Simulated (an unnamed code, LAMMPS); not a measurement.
# A ladder of settings on Li+ FSI- in a fluorinated ether (TTE) at 300 K (100 atoms), part 2 of 3

Aim: see how far forces, energy, pressure and gap of Li+ FSI- in a fluorinated ether (TTE) at 300 K (100 atoms) move when the settings change, and what each change costs. A setting counts as converged where the r.m.s. difference of forces stays under 1 % of the r.m.s. force.

unnamed code; Kohn-Sham DFT, PBE+D3(BJ), PAW (set soft_2), plane waves.

The cell: 42 F, 25 C, 9 O, 20 H, 1 N, 2 S and 1 Li. The network of contacts between molecules at the start is that of the classical potential that made the cell. The density was typed from a rule of thumb and may lie off the real one at this temperature. Only the Γ point is sampled, in a cell whose shortest periodic width is 11 Å.

So far. Step 3 (Plane-wave single point): The r.m.s. force component of 1.0 eV/Å and the pressure of 1.1 GPa set the scale for the differences below.

### 4. Support functions low

The cell is solved in localised support functions.

This step: Kohn-Sham DFT, PBE+D3(BJ), PAW (set soft_2), localised support functions (low) (unnamed code).

Input file input.yaml:

```yaml
crystal:
  lattice:
    - [11.24627, 0.0, 0.0]
    - [0.0, 11.24627, 0.0]
    - [0.0, 0.0, 11.24627]
  atoms:
    [... the 100 atom lines of step 3 ...]
kpoints:
  mp_grid: { grid: [1, 1, 1] }
hamiltonian:
  xc: pbe
  dispersion: d3bj
scf:
  occupations: { method: gaussian, width: 0.025 }
  eigensolver: { kind: { support_functions: { accuracy: low } } }
  max_iter: 150
output:
  forces: true
  stress: true
  populations: true
  dos:
    method: { smearing: { sigma: 0.15 } }
    de: 0.1
    projected: { site_lists: { C: [C], F: [F], H: [H], Li: [Li], "N": ["N"] } }
  eigenvalues: true
```

The run is started by

```bash
$ dft run input.yaml --threads 4 --pin off --max-ram 8192MiB --backend cpu --events-out ev --progress --plain --runs-dir out
```

Numbers of over 12 decimals in the logs are rounded to 6 here.

What it wrote:

```text
Warning: scf.eigensolver.kind.support_functions: disabling space-group detection — the functions' gradient is summed over unrotated k-points, so no spatial operation reduces the k-mesh or symmetrises the density; time reversal is kept, so that k and −k are solved as one point where they differ and the mesh holds both, and exact exchange and, on two spinor components, a DFT+U term hold to it where the run has them: [...]
settings of this run that can trade accuracy for cost: scf.eigensolver.kind.support_functions; scf.eigensolver.kind.support_functions.accuracy: low [...]
[...]
Crystal: 100 atoms, lattice volume = 1422.412 Å³
Basis set: ecut = 420 eV, 27825 PW (Γ), exchange–correlation on 180×180×180 points (8 copies of the dense FFT grid, shifted against one another)
Bands: 293, of which v1, the nominal top of the filled ones, is band 244 counted from 1 (243 counted from 0)
Symmetry: 1 space group operations
k-points: 1
[...]
SCF iter   1: F=—  HF=-48043.100398 eV  |F-HF|=—  |Δ(HF+E_count)|=         —  Δρ=1.18e-1  dr2=1.59e2  ethr=1.00e-1
[...]
SCF iter  13: F=—  HF=-48014.109640 eV  |F-HF|=—  |Δ(HF+E_count)|=   1.36e-3  Δρ=2.55e-5  dr2=2.44e-5  ethr=2.32e-8  κ⁻¹=4.3e-5(r=7)
SCF iter  14: F=-48014.110659 eV  HF=-48014.110661 eV  |F-HF|=2.00e-6  |Δ(HF+E_count)|=   1.02e-3  Δρ=1.54e-5  dr2=8.31e-6  ethr=5.00e-9
SCF 1 converged in 14 iterations: F = -48014.129512 eV  dr2 = 8.31e-6
[...]
output.dos: on the support functions the solved levels are converged up to 5.186 eV from the Fermi level, so that the curves end at 4.324 eV, below the run's highest bands: a larger scf.n_extra_bands or scf.max_iter (beside forces or a stress its default or more) can extend them
SCF converged after 14 iterations
Stability not checked: this state was not tested for a lower state beside it, because the mixer in use, unlike msr1, does not test its closes by its own steps (another_mixer; see scf.mixing.algorithm and scf.lower_state_search)
Free energy (F): -48014.129512 eV
[...]
Internal energy: -48014.129512 eV  (E = F + TS)
E sigma→0 (E₀):  -48014.129512 eV
Fermi energy:    1.512649 eV
[...]
Σ components = -48014.129512   (vs F -48014.129512, Δ=0.00e0)
--- Forces (eV/Å), atoms counted from 1 ---
  atom   1  F     -0.58135903    -0.12161089     0.03849719
  atom   2  C      0.01737554     1.58187267    -0.43929979
  atom   3  F      0.64407518    -0.61758876    -1.36369077
  atom   4  C     -0.43905982    -3.35605399    -0.12957821
[...]
atom 100  Li    -0.33664155    -0.36935517    -0.62400552
  max |Σ_I F_I| component: 4.44e-3 eV/Å
--- Stress (GPa, compression-positive) ---
        0.797402       0.607720      -0.367992
        0.607719       0.753295       0.743566
       -0.367994       0.743566       1.572361
  P = ⅓ Tr σ = 1.0410 GPa (10.410 kbar)
--- Band table (eV) ---
[...]
--- Löwdin populations: 100 sites ---
  site symbol       q [e]
     0      F      7.2260
     1      C      3.5339
     2      F      7.2347
[...]
99     Li      2.2404
  spilling = 0.010904 (of n_electrons = 488.000000)
[...]
```

Wall time 8.2 min (4 threads of Arm Neoverse N1, shared host); peak memory 3.9 GiB.

The program notes that the band table was not solved further than the SCF left it and it switched symmetry off.

Keys that differ from the reference: support_functions.accuracy = "low" and scf.max_iter = 150.

Forces differ from the reference by 5.6 meV/Å r.m.s., 0.55 % of their size, within a tolerance of 1 %; the energy by -6.6 meV/atom and the pressure by -0.021 GPa. It took 8.2 min and 14 cycles; the reference's time can't be set against it, since the two runs asked for unlike analyses.

### 5. Functional BLYP+D3(BJ)

BLYP pairs Becke exchange with LYP correlation, a common choice for molecules and liquids; it tends to underbind solids. Besides, the parameters of the dispersion term change with the functional.

This step: Kohn-Sham DFT, BLYP+D3(BJ), PAW (set soft_2), plane waves (unnamed code).

input.yaml, the sections that differ from step 4:

```yaml
hamiltonian:
  xc: blyp
  dispersion: d3bj
scf:
  occupations: { method: gaussian, width: 0.025 }
output:
  forces: true
  stress: true
  populations: true
  dos:
    method: { smearing: { sigma: 0.1 } }
    de: 0.1
    projected: { site_lists: { C: [C], F: [F], H: [H], Li: [Li], "N": ["N"] } }
  eigenvalues: true
# crystal, kpoints: as in step 4
```

What it wrote:

```text
[...]
Crystal: 100 atoms, lattice volume = 1422.412 Å³
Basis set: ecut = 420 eV, 27825 PW (Γ), exchange–correlation on 160×160×160 points (8 copies of the dense FFT grid, shifted against one another)
Bands: 344, of which v1, the nominal top of the filled ones, is band 244 counted from 1 (243 counted from 0)
Symmetry: 1 space group operations
[...]
k-points: 1
[...]
SCF iter   1: F=—  HF=-48184.213150 eV  |F-HF|=—  |Δ(HF+E_count)|=         —  Δρ=5.32e-2  dr2=4.93e1  ethr=1.77e-3  ⟨swp⟩=12.0  Hψ=1932  notcnv=0  defer=75
[...]
SCF iter  12: F=—  HF=-48164.103622 eV  |F-HF|=—  |Δ(HF+E_count)|=   5.15e-8  Δρ=6.51e-6  dr2=3.89e-7  ethr=4.87e-10  ⟨swp⟩=3.0  Hψ=504  notcnv=0  defer=96
SCF iter  13: F=-48164.103622 eV  HF=-48164.103622 eV  |F-HF|=1.30e-8  |Δ(HF+E_count)|=   6.85e-9  Δρ=1.87e-6  dr2=2.64e-8  ethr=2.05e-11  ⟨swp⟩=19.0  Hψ=2689  notcnv=0
SCF 1 converged in 13 iterations: F = -48164.103622 eV  dr2 = 2.64e-8
[...]
SCF converged after 13 iterations
Free energy (F): -48164.103622 eV
[...]
Internal energy: -48164.103622 eV  (E = F + TS)
E sigma→0 (E₀):  -48164.103622 eV
Fermi energy:    1.692477 eV
[...]
Σ components = -48164.103622   (vs F -48164.103622, Δ=0.00e0)
--- Forces (eV/Å), atoms counted from 1 ---
  atom   1  F     -0.27246862    -0.12958555     0.14712600
  atom   2  C     -0.07709676     1.78069452    -0.77772702
  atom   3  F      0.46325972    -0.59884230    -1.10666636
  atom   4  C     -0.40504844    -3.20374412     0.10002571
[...]
atom 100  Li    -0.28586417    -0.32930599    -0.62749278
  max |Σ_I F_I| component: 1.43e-4 eV/Å
--- Stress (GPa, compression-positive) ---
        1.797699       0.575026      -0.370096
        0.575028       1.704688       0.714333
       -0.370098       0.714334       2.548584
  P = ⅓ Tr σ = 2.0170 GPa (20.170 kbar)
--- Band table (eV) ---
[...]
--- Löwdin populations: 100 sites ---
  site symbol       q [e]
     0      F      7.2329
     1      C      3.5147
     2      F      7.2415
[...]
99     Li      2.2431
  spilling = 0.010999 (of n_electrons = 488.000000)
```

The job ended after 75 s (4 threads; peak memory 1.8 GiB).

Forces differ from the reference by 174 meV/Å r.m.s., 17 % of their size; the pressure by +0.96 GPa and the gap by +0.031 eV.

### 6. Cutoff 250 eV

A lower cutoff means fewer plane waves; the question is what that does to the forces. It goes from 420 to 250 eV.

This step: Kohn-Sham DFT, PBE+D3(BJ), PAW (set soft_2), plane waves (unnamed code).

Edit input.yaml of step 5 so:

```diff
@@ -10,3 +10,3 @@
 hamiltonian:
-  xc: blyp
+  xc: pbe
   dispersion: d3bj
@@ -19,3 +19,3 @@
   dos:
-    method: { smearing: { sigma: 0.1 } }
+    method: { smearing: { sigma: 0.15 } }
     de: 0.1
@@ -23 +23,3 @@
   eigenvalues: true
+basis:
+  ecutwfc: "250 eV"
```

What it wrote:

```text
Warning: basis.ecutwfc = 250 eV is below the records' recommended 420 eV, and the density's cutoff is lower with it unless basis.ecutrho_ratio is high enough to keep the records' density cutoff: compare with a run at a higher cutoff
[...]
Crystal: 100 atoms, lattice volume = 1422.412 Å³
Basis set: ecut = 250 eV, 12893 PW (Γ), exchange–correlation on 120×120×120 points (8 copies of the dense FFT grid, shifted against one another)
Bands: 344, of which v1, the nominal top of the filled ones, is band 244 counted from 1 (243 counted from 0)
Symmetry: 1 space group operations
[...]
k-points: 1
[...]
SCF iter   1: F=—  HF=-47867.894111 eV  |F-HF|=—  |Δ(HF+E_count)|=         —  Δρ=6.28e-2  dr2=1.47e1  ethr=1.77e-3  ⟨swp⟩=6.0  Hψ=1405  notcnv=0  defer=71
[...]
SCF iter  10: F=-47862.615478 eV  HF=-47862.615478 eV  |F-HF|=1.15e-8  |Δ(HF+E_count)|=   3.61e-7  Δρ=2.40e-6  dr2=5.13e-8  ethr=2.05e-11  ⟨swp⟩=15.0  Hψ=1997  notcnv=0
SCF 1 converged in 10 iterations: F = -47862.615478 eV  dr2 = 5.13e-8
[...]
SCF converged after 10 iterations
Free energy (F): -47862.615478 eV
[...]
Internal energy: -47862.615478 eV  (E = F + TS)
E sigma→0 (E₀):  -47862.615478 eV
Fermi energy:    1.500044 eV
[...]
--- Forces (eV/Å), atoms counted from 1 ---
  atom   1  F      0.12303966    -0.16772852     0.38301904
  atom   2  C     -0.17071497     1.82304277    -0.99848937
  atom   3  F      0.28629368    -0.52592856    -0.62996643
  atom   4  C     -0.35987815    -3.07536591     0.30488895
  atom   5  F      0.55395845    -0.01913219     0.52844477
  atom   6  F     -0.39306184     0.53146916     0.50657739
  atom   7  O     -0.49749481     1.94972887    -0.19400494
  atom   8  C     -1.82761075     0.79441212    -1.10008849
  atom   9  C      1.02612341     1.38894603     0.54938060
  atom  10  F     -0.76341006    -0.63965441     0.37243089
  atom  11  F      0.49194689    -0.55173815     1.70035975
  atom  12  C     -2.18888581    -1.30410748     0.43402018
  atom  13  F      2.84875482    -0.26542477    -0.08578706
  atom  14  F      0.07071230     0.84698555    -0.30190911
[...]
atom  99  F      1.52648389    -0.72483479     1.87606483
  atom 100  Li    -0.32806138    -0.35633000    -0.59093981
  max |Σ_I F_I| component: 7.42e-4 eV/Å
--- Stress (GPa, compression-positive) ---
        3.218597       0.463564      -0.480797
        0.463564       3.334150       0.719259
       -0.480796       0.719258       4.186788
  P = ⅓ Tr σ = 3.5798 GPa (35.798 kbar)
--- Band table (eV) ---
[...]
--- Löwdin populations: 100 sites ---
  site symbol       q [e]
     0      F      7.2435
     1      C      3.5047
     2      F      7.2515
[...]
99     Li      2.2306
  spilling = 0.010575 (of n_electrons = 488.000000)
```

Elapsed: 33 s, on 4 threads; peak memory 0.99 GiB; 78 s of CPU time.

The program notes that the cutoff lies under the one recommended for these potentials.

Forces differ from the reference by 376 meV/Å r.m.s., 37 % of their size, far over a tolerance of 1 %; the energy by +1509 meV/atom, the pressure by +2.5 GPa and the gap by -0.096 eV. The setting is coarser than the default on purpose.

### 7. Support functions medium

With localised support functions most steps grow linearly with size, though the diagonalisation grows faster unless the density matrix is cut; this run measures error and cost at this size. Besides, the program derives a nominal cutoff of 631 eV for this run, against the reference's 420.

This step: Kohn-Sham DFT, PBE+D3(BJ), PAW (set soft_2), localised support functions (medium) (unnamed code).

input.yaml, the sections that differ from step 6:

```yaml
scf:
  occupations: { method: gaussian, width: 0.025 }
  eigensolver: { kind: { support_functions: { accuracy: medium } } }
  max_iter: 150
output:
  forces: true
  stress: true
  populations: true
  dos:
    method: { smearing: { sigma: 0.08 } }
    de: 0.1
    projected: { site_lists: { C: [C], F: [F], H: [H], Li: [Li], "N": ["N"] } }
  eigenvalues: true
# crystal, kpoints, hamiltonian: as in step 6
# basis: removed
```

What it wrote:

```text
[...]
Warning: basis.ecutwfc = 631 eV, auto-derived: no grid that the accuracy of the support functions lays serves the files at the lower one that their records recommend; a deck with other species or settings can derive another value
[...]
Crystal: 100 atoms, lattice volume = 1422.412 Å³
Basis set: ecut = 631 eV, 51219 PW (Γ), exchange–correlation on 192×192×192 points (8 copies of the dense FFT grid, shifted against one another)
Bands: 293, of which v1, the nominal top of the filled ones, is band 244 counted from 1 (243 counted from 0)
Symmetry: 1 space group operations
k-points: 1
[...]
SCF iter   1: F=—  HF=-48043.115359 eV  |F-HF|=—  |Δ(HF+E_count)|=         —  Δρ=1.18e-1  dr2=1.59e2  ethr=1.00e-1
[...]
SCF iter  15: F=—  HF=-48014.113412 eV  |F-HF|=—  |Δ(HF+E_count)|=   1.79e-3  Δρ=9.79e-6  dr2=2.21e-6  ethr=1.69e-9  κ⁻¹=9.1e-5(r=7)
SCF iter  16: F=-48014.114088 eV  HF=-48014.114088 eV  |F-HF|=8.37e-8  |Δ(HF+E_count)|=   6.77e-4  Δρ=4.83e-6  dr2=6.72e-7  ethr=4.53e-10
SCF 1 converged in 16 iterations: F = -48014.129668 eV  dr2 = 6.72e-7
[...]
SCF converged after 16 iterations
[...]
Free energy (F): -48014.129668 eV
[...]
Internal energy: -48014.129668 eV  (E = F + TS)
E sigma→0 (E₀):  -48014.129668 eV
Fermi energy:    1.512693 eV
[...]
Σ components = -48014.129668   (vs F -48014.129668, Δ=0.00e0)
--- Forces (eV/Å), atoms counted from 1 ---
  atom   1  F     -0.58129922    -0.12131063     0.03862765
  atom   2  C      0.01753055     1.58201733    -0.43900713
  atom   3  F      0.64402898    -0.61733149    -1.36353307
  atom   4  C     -0.43869604    -3.35568958    -0.13011569
[...]
atom 100  Li    -0.33666177    -0.36940660    -0.62387481
  max |Σ_I F_I| component: 3.90e-3 eV/Å
--- Stress (GPa, compression-positive) ---
        0.796515       0.607711      -0.367880
        0.607710       0.752259       0.743522
       -0.367881       0.743524       1.571529
  P = ⅓ Tr σ = 1.0401 GPa (10.401 kbar)
--- Band table (eV) ---
[...]
--- Löwdin populations: 100 sites ---
  site symbol       q [e]
     0      F      7.2260
     1      C      3.5339
     2      F      7.2347
[...]
99     Li      2.2405
  spilling = 0.010904 (of n_electrons = 488.000000)
[...]
```

Wall time 9.5 min (4 threads); peak memory 4.2 GiB.

Keys that differ from the reference: support_functions.accuracy = "medium" and scf.max_iter = 150.

Forces differ from the reference by 5.5 meV/Å r.m.s., 0.54 % of their size, within a tolerance of 1 %; the energy by -6.6 meV/atom and the pressure by -0.022 GPa. It took 9.5 min and 16 cycles; the reference's time can't be set against it, since the two runs asked for unlike analyses.

### 8. Dispersion D3(BJ)+ATM

The three-body term is added to the pairwise D3(BJ) of the reference. Such a term doesn't depend on the density, so the levels stay.

This step: Kohn-Sham DFT, PBE+D3(BJ) with three-body term, PAW (set soft_2), plane waves (unnamed code).

input.yaml, the sections that differ from step 7:

```yaml
hamiltonian:
  xc: pbe
  dispersion: d3bjatm
scf:
  occupations: { method: gaussian, width: 0.025 }
output:
  forces: true
  stress: true
  populations: true
  dos:
    method: { smearing: { sigma: 0.1 } }
    de: 0.1
    projected: { site_lists: { C: [C], F: [F], H: [H], Li: [Li], "N": ["N"] } }
  eigenvalues: true
# crystal, kpoints: as in step 7
```

What it wrote:

```text
[...]
Crystal: 100 atoms, lattice volume = 1422.412 Å³
Basis set: ecut = 420 eV, 27825 PW (Γ), exchange–correlation on 160×160×160 points (8 copies of the dense FFT grid, shifted against one another)
Bands: 344, of which v1, the nominal top of the filled ones, is band 244 counted from 1 (243 counted from 0)
Symmetry: 1 space group operations
[...]
k-points: 1
[...]
SCF iter   1: F=—  HF=-48013.483161 eV  |F-HF|=—  |Δ(HF+E_count)|=         —  Δρ=5.94e-3  dr2=4.89e-1  ethr=1.77e-3  ⟨swp⟩=6.0  Hψ=1450  notcnv=0  defer=76
[...]
SCF iter   8: F=—  HF=-48013.325551 eV  |F-HF|=—  |Δ(HF+E_count)|=   2.39e-7  Δρ=6.10e-6  dr2=3.16e-7  ethr=9.34e-10  ⟨swp⟩=3.0  Hψ=494  notcnv=0  defer=92
SCF iter   9: F=-48013.325552 eV  HF=-48013.325552 eV  |F-HF|=5.33e-9  |Δ(HF+E_count)|=   1.14e-7  Δρ=2.41e-6  dr2=4.96e-8  ethr=2.05e-11  ⟨swp⟩=15.0  Hψ=2044  notcnv=0
SCF 1 converged in 9 iterations: F = -48013.325552 eV  dr2 = 4.96e-8
[...]
SCF converged after 9 iterations
Free energy (F): -48013.325552 eV
[...]
Internal energy: -48013.325552 eV  (E = F + TS)
E sigma→0 (E₀):  -48013.325552 eV
Fermi energy:    1.512756 eV
[...]
Σ components = -48013.325552   (vs F -48013.325552, Δ=0.00e0)
--- Forces (eV/Å), atoms counted from 1 ---
  atom   1  F     -0.57457553    -0.12188342     0.04039910
  atom   2  C      0.01510670     1.57234261    -0.44271055
  atom   3  F      0.63975902    -0.61679259    -1.35842723
  atom   4  C     -0.43618140    -3.35397196    -0.12073581
[...]
atom 100  Li    -0.33649413    -0.36983641    -0.62227610
  max |Σ_I F_I| component: 2.02e-4 eV/Å
--- Stress (GPa, compression-positive) ---
        0.862714       0.608759      -0.360764
        0.608758       0.799026       0.750218
       -0.360764       0.750218       1.623868
  P = ⅓ Tr σ = 1.0952 GPa (10.952 kbar)
--- Band table (eV) ---
[...]
--- Löwdin populations: 100 sites ---
  site symbol       q [e]
     0      F      7.2262
     1      C      3.5337
     2      F      7.2350
[...]
99     Li      2.2403
  spilling = 0.010891 (of n_electrons = 488.000000)
```

Wall time 61 s (4 threads); peak memory 1.8 GiB.

Forces differ from the reference by 0.36 meV/Å r.m.s., 0.035 % of their size; the pressure by +0.033 GPa.

### 9. Own harder PAW set (1050 eV)

Another set of potentials is tried, to see how much of the result hangs on them. Both sets freeze the same number of core electrons. Besides, the cutoff goes from 420 to 1050 eV.

This step: Kohn-Sham DFT, PBE+D3(BJ), PAW (dft set), plane waves (unnamed code).

Edit input.yaml of step 8 so:

```diff
@@ -11,3 +11,4 @@
   xc: pbe
-  dispersion: d3bjatm
+  dispersion: d3bj
+  pseudopotentials: { kind: paw, source: dft }
 scf:
@@ -19,3 +20,3 @@
   dos:
-    method: { smearing: { sigma: 0.1 } }
+    method: { smearing: { sigma: 0.15 } }
     de: 0.1
```

What it wrote:

```text
[...]
Crystal: 100 atoms, lattice volume = 1422.412 Å³
Basis set: ecut = 1050 eV, 109931 PW (Γ), exchange–correlation on 270×270×270 points (8 copies of the dense FFT grid, shifted against one another)
Bands: 344, of which v1, the nominal top of the filled ones, is band 244 counted from 1 (243 counted from 0)
Symmetry: 1 space group operations
[...]
k-points: 1
[...]
SCF iter   1: F=—  HF=-48083.213192 eV  |F-HF|=—  |Δ(HF+E_count)|=         —  Δρ=1.23e-1  dr2=2.01e2  ethr=3.10e-3  ⟨swp⟩=7.0  Hψ=1714  notcnv=0  defer=50
[...]
SCF iter  13: F=—  HF=-48013.948150 eV  |F-HF|=—  |Δ(HF+E_count)|=   1.04e-8  Δρ=2.84e-6  dr2=1.13e-7  ethr=2.05e-10  ⟨swp⟩=3.0  Hψ=484  notcnv=0  defer=96
SCF iter  14: F=-48013.948150 eV  HF=-48013.948150 eV  |F-HF|=1.90e-8  |Δ(HF+E_count)|=   4.26e-8  Δρ=1.65e-6  dr2=3.53e-8  ethr=2.05e-11  ⟨swp⟩=19.0  Hψ=2763  notcnv=0
SCF 1 converged in 14 iterations: F = -48013.948150 eV  dr2 = 3.53e-8
[...]
SCF converged after 14 iterations
Free energy (F): -48013.948150 eV
[...]
Internal energy: -48013.948150 eV  (E = F + TS)
E sigma→0 (E₀):  -48013.948150 eV
Fermi energy:    1.504401 eV
[...]
Σ components = -48013.948150   (vs F -48013.948150, Δ=0.00e0)
--- Forces (eV/Å), atoms counted from 1 ---
  atom   1  F     -0.54102107    -0.12185004     0.04780963
  atom   2  C      0.00196132     1.57091906    -0.46949000
  atom   3  F      0.62087019    -0.61535548    -1.33833232
  atom   4  C     -0.43444621    -3.33746036    -0.10040080
[...]
atom 100  Li    -0.33917956    -0.37187462    -0.62430741
  max |Σ_I F_I| component: 7.24e-5 eV/Å
--- Stress (GPa, compression-positive) ---
        0.907876       0.612596      -0.350550
        0.612596       0.823597       0.758346
       -0.350550       0.758346       1.652568
  P = ⅓ Tr σ = 1.1280 GPa (11.280 kbar)
--- Band table (eV) ---
[...]
--- Löwdin populations: 100 sites ---
  site symbol       q [e]
     0      F      7.2292
     1      C      3.5236
     2      F      7.2373
[...]
99     Li      2.2426
  spilling = 0.010839 (of n_electrons = 488.000000)
```

Elapsed: 4.1 min, on 4 threads; peak memory 6.3 GiB.

Keys that differ from the reference: hamiltonian.pseudopotentials.kind = "paw" and hamiltonian.pseudopotentials.source = "dft".

Forces differ from the reference by 16 meV/Å r.m.s., 1.6 % of their size; the pressure by +0.066 GPa. It took 4.1 min and 14 cycles; the reference's time can't be set against it, since the two runs asked for unlike analyses.

[end of part 2 of 3]

[Logs are printed without paths, hosts, clocks, repeated set-up lines and the standing remarks that a program may print on its own settings, such as how far it seeks lower states.]

[Hosts, paths, dates, database ids (printed as entryN), source tags and the programs' standing remarks are cut or masked in the printed files.]
